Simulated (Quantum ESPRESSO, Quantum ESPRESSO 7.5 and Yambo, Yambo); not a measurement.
## BiSCl (1T monolayer (Janus)): G0W0 with and without spin-orbit coupling

Is the spin-orbit change of the gap of BiSCl (1T monolayer (Janus)) the same in DFT and in GW?

Program: Quantum ESPRESSO 7.5 and Yambo 5.3.0. Level of theory: PBE and many-body steps on it, plane waves. Results are calculated unless marked as measured.

This is a report of a sequence of runs, with most program output left out.

## 1. Starting point

The cell holds 3 atoms: 1 Bi, 1 S and 1 Cl. Cell: a = 4.067 Å, b = 4.067 Å, c = 15.000 Å, α = 90.0°, β = 90.0°, γ = 120.0°. Vacuum lies along c.

The structure was relaxed with PBE. The runs that relaxed it are not among those shown. Spin-orbit coupling is left out unless a step names it.

## 2. Empty states on the mesh, 6×6×1 mesh, 134 bands

This step: Quantum ESPRESSO 7.5; DFT, PBE, plane waves, norm-conserving pseudopotentials.

The sums over transitions need many empty states on a uniform mesh; this step solves for them.

The input, pw.in:

```
&control
  calculation = 'nscf'
  prefix = 'x'
  outdir = 'o'
  pseudo_dir = 'pseudo'
/
&system
  ibrav = 0
  nat = 3
  ntyp = 3
  ecutwfc = 76.0
  nbnd = 134
  force_symmorphic = .true.
/
&electrons
  conv_thr = 1e-9
  electron_maxstep = 80
  diago_full_acc = .true.
  diago_thr_init = 5e-6
/
ATOMIC_SPECIES
  Bi 208.98 Bi.upf
  S 32.06 S.upf
  Cl 35.45 Cl.upf
CELL_PARAMETERS angstrom
  4.0666786881 -0.0000000000 0.0000000000
  -2.0333393440 3.5218470529 0.0000000000
  0.0000000000 0.0000000000 15.0000000000
ATOMIC_POSITIONS crystal
  Bi 0.0000000000 0.0000000000 0.5075045682
  S 0.3333333333 0.6666666667 0.6025945724
  Cl 0.6666666667 0.3333333333 0.3899008594
K_POINTS automatic
  6 6 1 0 0 0
```

The run is started by

```
$ OMP_NUM_THREADS=1 mpirun -n 4 pw.x -nk 4 -in pw.in > pw.out
```

Run time: 30 s. Hardware: 4 MPI ranks of Intel Xeon 6975P-C (Granite Rapids), shared host; peak memory 1.1 GiB.

This step gave:

- gap: 1.831 eV
- k of the valence top: 0, 0.1667, 0
- k of the conduction bottom: 0, 0, 0
- least direct gap: 2.094 eV
- k points computed: 7
- lowest point of the top converged band, above the valence top: 38.47 eV

On this mesh the gap is 1.831 eV.

The density comes from a self-consistent run that is not shown.

## 3. Conversion and set-up

This step: Yambo 5.3.0; conversion and set-up on PBE, plane waves, norm-conserving pseudopotentials.

The states are converted to the many-body program's format and the q mesh is built.

The run is started by

```
$ (cd o/x.save; p2y > p2y.log; mv SAVE ../..); yambo > setup.log
```

## 4. Scalar-relativistic

G0W0 replaces the xc potential by the self-energy, built once from these orbitals. Only a window of levels is corrected, while the sums run over the empty bands that the input names.

This step: G0W0 on PBE, plane waves, norm-conserving pseudopotentials.

The input, gw1.in:

```
HF_and_locXC
gw0
dyson
ppa
em1d
rim_cut
rim_w
RandQpts= 3000000
RandGvec= 100 RL
CUTGeo= "slab z"
RandGvecW= 9 RL
EXXRLvcs= 76 Ry
VXCRLvcs= 304 Ry
Chimod= "HARTREE"
% BndsRnXp
 1 | 134 |
%
NGsBlkXp= 8 Ry
% LongDrXp
 1 | 1 | 0 |
%
% GbndRnge
 1 | 134 |
%
DysSolver= "n"
ExtendOut
PPAPntXp= 27.21138 eV
% QPkrange
 2 | 2 | 17 | 20 |
 1 | 1 | 17 | 20 |
%
```

The run is started by

```
$ OMP_NUM_THREADS=1 mpirun -n 4 yambo -F gw1.in -J gw1 -C gw1 > gw1.log
```

This step gave:

* G0W0 gap on the points computed: 3.224 eV
* starting gap on the mesh: 1.831 eV
* k of the valence top: 0, 0.1667, 0
* k of the conduction bottom: 0, 0, 0
* least direct G0W0 gap on the computed points: 3.546 eV
* Z at the valence top: 0.7626
* Z at the conduction bottom: 0.7990

The gap on the mesh goes from 1.83 eV to 3.22 eV, a correction of +1.39 eV.

## 5. Empty states on the mesh, 6×6×1 mesh, 268 bands

This step: Quantum ESPRESSO 7.5; DFT, PBE with spin-orbit coupling, plane waves, norm-conserving pseudopotentials.

Changes to pw.in since step 2:

```diff
@@ -11,4 +11,6 @@
   ecutwfc = 76.0
-  nbnd = 134
+  nbnd = 268
   force_symmorphic = .true.
+  noncolin = .true.
+  lspinorb = .true.
 /
```

The run is started by

```
$ OMP_NUM_THREADS=1 mpirun -n 4 pw.x -nk 4 -in pw.in > pw.out
```

Run time: 2.6 min. Hardware: 4 MPI ranks; peak memory 3.3 GiB; 10 min of CPU time.

This step gave:

| Item | Value |
| --- | --- |
| gap | 1.299 eV |
| k of the valence top | 0, 0.1667, 0 |
| k of the conduction bottom | 0, 0, 0 |
| least direct gap | 1.575 eV |
| k points computed | 7 |
| lowest point of the top converged band, above the valence top | 38.33 eV |

On this mesh the gap is 1.299 eV.

The density comes from a self-consistent run that is not shown, made with spin-orbit coupling and fully relativistic files.

## 6. Conversion and set-up

This step: Yambo 5.3.0; conversion and set-up on PBE with spin-orbit coupling, plane waves, norm-conserving pseudopotentials.

The run is started by

```
$ (cd o/x.save; p2y > p2y.log; mv SAVE ../..); yambo > setup.log
```

## 7. With spin-orbit coupling

This step: G0W0 on PBE with spin-orbit coupling, plane waves, norm-conserving pseudopotentials.

The input, gw3.in:

```
HF_and_locXC
gw0
dyson
ppa
em1d
rim_cut
rim_w
RandQpts= 3000000
RandGvec= 100 RL
CUTGeo= "slab z"
RandGvecW= 9 RL
EXXRLvcs= 76 Ry
VXCRLvcs= 304 Ry
Chimod= "HARTREE"
% BndsRnXp
 1 | 268 |
%
NGsBlkXp= 8 Ry
% LongDrXp
 1 | 1 | 0 |
%
% GbndRnge
 1 | 268 |
%
DysSolver= "n"
ExtendOut
PPAPntXp= 27.21138 eV
% QPkrange
 2 | 2 | 33 | 40 |
 1 | 1 | 33 | 40 |
%
```

The run is started by

```
$ OMP_NUM_THREADS=1 mpirun -n 4 yambo -F gw3.in -J gw3 -C gw3 > gw3.log
```

This step gave:

- G0W0 gap on the points computed: 2.601 eV
- starting gap on the mesh: 1.299 eV
- k of the valence top: 0, 0.1667, 0
- k of the conduction bottom: 0, 0, 0
- least direct G0W0 gap on the computed points: 2.924 eV
- Z at the valence top: 0.7537
- Z at the conduction bottom: 0.7814

Against G0W0 in Yambo (6×6×1 mesh, 134 bands, screening to 108.8 eV, Godby-Needs plasmon pole), the gap moves by −0.623 eV.

## 8. Side by side

| run | mesh | bands | screening cutoff (eV) | DFT gap (eV) | gap on the mesh (eV) | direct (eV) |
| --- | --- | --- | --- | --- | --- | --- |
| scalar-relativistic | 6×6×1 | 134 | 108.8 | 1.831 | 3.224 | 3.546 |
| with spin-orbit coupling | 6×6×1 | 268 | 108.8 | 1.299 | 2.601 | 2.924 |

## 9. Results

```yaml
scalar_relativistic: 3.224 eV
with_spin_orbit_coupling: 2.601 eV
known_limits: not at the basis limit; no spin-orbit coupling in some runs
```

In words: With spin-orbit coupling: −0.623 eV against scalar-relativistic, −0.532 eV of it in the start. Bands and cutoff are finite, so the gap is not at the basis limit. The miss can reach some tenths of an eV and take either sign; the mesh is an error of its own. In the G0W0 runs levels were corrected at 2 k points alone, so a gap called «on the mesh» is the least over those, and an edge elsewhere would be missed. Where an edge is built on 6p states of lead, bismuth or thallium, scalar-relativistic gaps usually stand too wide, by a few tenths to over one eV.

[Paths, hosts, dates, memory and timing lines, banners, echoed tables and standing remarks are left out of the program output.]

[Logs are printed without paths, hosts, clocks, repeated set-up lines and the standing remarks that a program may print on its own settings, such as how far it seeks lower states.]

[Runs of the session that timed out or met a known fault of the program may be left out.]

[Hosts, paths, dates, database ids (printed as entryN), source tags and the programs' standing remarks are cut or masked in the printed files.]
